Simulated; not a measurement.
## linear Cr chain, moments started antiparallel under tension and compression

Wanted: energy, moment and open channels of the linear Cr chain, moments started antiparallel from 12 % compression to 30 % stretch.

Method: DFT PBE, plane waves, PAW; relaxation of a chain's period, in the first sound run; inputs show where later runs differ.

**1. The structure**

The cell holds 2 atoms: 2 Cr. Cell: a = 7.500 Å, b = 7.500 Å, c = 5.282 Å, α = 90.0°, β = 90.0°, γ = 90.0°. Vacuum lies along a and b. The structure's axis is c.

**2. The relaxed wire**

Band widths follow the bond lengths, so the chain is relaxed first. The atoms and the third cell vector are free; the box across stays fixed as vacuum. Moments are seeded so that a magnetic state can form if it lies lower. A Fermi-Dirac smearing is set since the result may be a metal. The pressure printed is a third of the stress's trace over the whole box, vacuum included; only the stress along the axis is relaxed.

The input, input.yaml:

```yaml
crystal:
  lattice:
    - [7.5, 0.0, 0.0]
    - [0.0, 7.5, 0.0]
    - [0.0, 0.0, 5.282]
  atoms:
    - { symbol: Cr, position: [0.5, 0.5, 0.0], spin: 5.0 }
    - { symbol: Cr, position: [0.5, 0.5, 0.5], spin: -5.0 }
magnetization:
  spin_polarized: true
kpoints:
  mp_grid: { grid: [1, 1, 16] }
scf:
  occupations: { method: fermi_dirac, width: 0.05 }
hamiltonian:
  xc: pbe
relax:
  cell: { fix: [a, b, alpha, beta, gamma] }
  max_steps: 60
```

Started as:

```
$ dft run input.yaml --threads 4 --pin off --max-ram 8192MiB --backend cpu --events-out ev --progress --plain --runs-dir out
```

The runs that follow: the chain at a fixed length, period over the relaxed period 0.88, k-mesh 1×1×19; the chain at a fixed length, period over the relaxed period 0.92, k-mesh 1×1×19; the chain at a fixed length, period over the relaxed period 0.96, k-mesh 1×1×18; the chain at a fixed length, period over the relaxed period 1, k-mesh 1×1×17; at a set period, period over the relaxed period 1.04, k-mesh 1×1×17; at a set period, period over the relaxed period 1.08, k-mesh 1×1×16; at a set period, period over the relaxed period 1.13, k-mesh 1×1×15; at a set period, period over the relaxed period 1.2, k-mesh 1×1×14; at a set period, period over the relaxed period 1.3, k-mesh 1×1×13; comparing the runs; A varied input: hamiltonian.xc = "pbesol".

Before running: what should come out for the absolute moment at period × 0.88?

The moment is 7.62 μB at the shortest period and 10.40 μB at the longest, as longer bonds narrow the bands. At the relaxed period it is a straight line with bonds of 2.40 Å, as the straight start enforces by symmetry. Transport is coherent and elastic here: the atoms are frozen, so scattering by vibrations plays no part.

```
relaxed cell length              : 4.791 Å
conductance at period × 0.88     : 5.2e-8 G₀
conductance at period × 1.0      : 4.8e-5 G₀
conductance at period × 1.13     : 0.00890 G₀
conductance at period × 1.3      : 0.00883 G₀
absolute moment at period × 0.88 : 7.62 μB
absolute moment at period × 1.0  : 8.93 μB
absolute moment at period × 1.3  : 10.4 μB
```

No search over magnetic orders was made; another may lie lower.

Wall times in the study that this comes from, which may hold more runs than are used here (Cr, 2 atoms, cutoff 420 eV), all on 4 threads of Arm Neoverse V2, shared host:

| run | level | k-mesh | runs | wall time |
| --- | --- | --- | --- | --- |
| cell relaxation | PBE, spin-polarised | 1×1×16 | 1 | 7.7 s |
| SCF and transmission | PBE, spin-polarised | 1×1×19 | 2 | 85 to 88 s each |
| SCF and transmission | PBE, spin-polarised | 1×1×18 | 1 | 75 s |
| SCF and transmission | PBE, spin-polarised | 1×1×17 | 2 | 70 to 80 s each |
| SCF and transmission | PBE, spin-polarised | 1×1×16 | 1 | 86 s |
| SCF and transmission | PBE, spin-polarised | 1×1×15 | 1 | 77 s |
| SCF and transmission | PBE, spin-polarised | 1×1×14 | 1 | 78 s |
| SCF and transmission | PBE, spin-polarised | 1×1×13 | 1 | 71 s |
| SCF and transmission (altered settings) | PBEsol, spin-polarised | 1×1×17 | 1 | 62 s |

[Logs are printed without paths, hosts, clocks, repeated set-up lines and the standing remarks that a program may print on its own settings, such as how far it seeks lower states.]

[Hosts, paths, dates, database ids (printed as entryN), source tags and the programs' standing remarks are cut or masked in the printed files.]
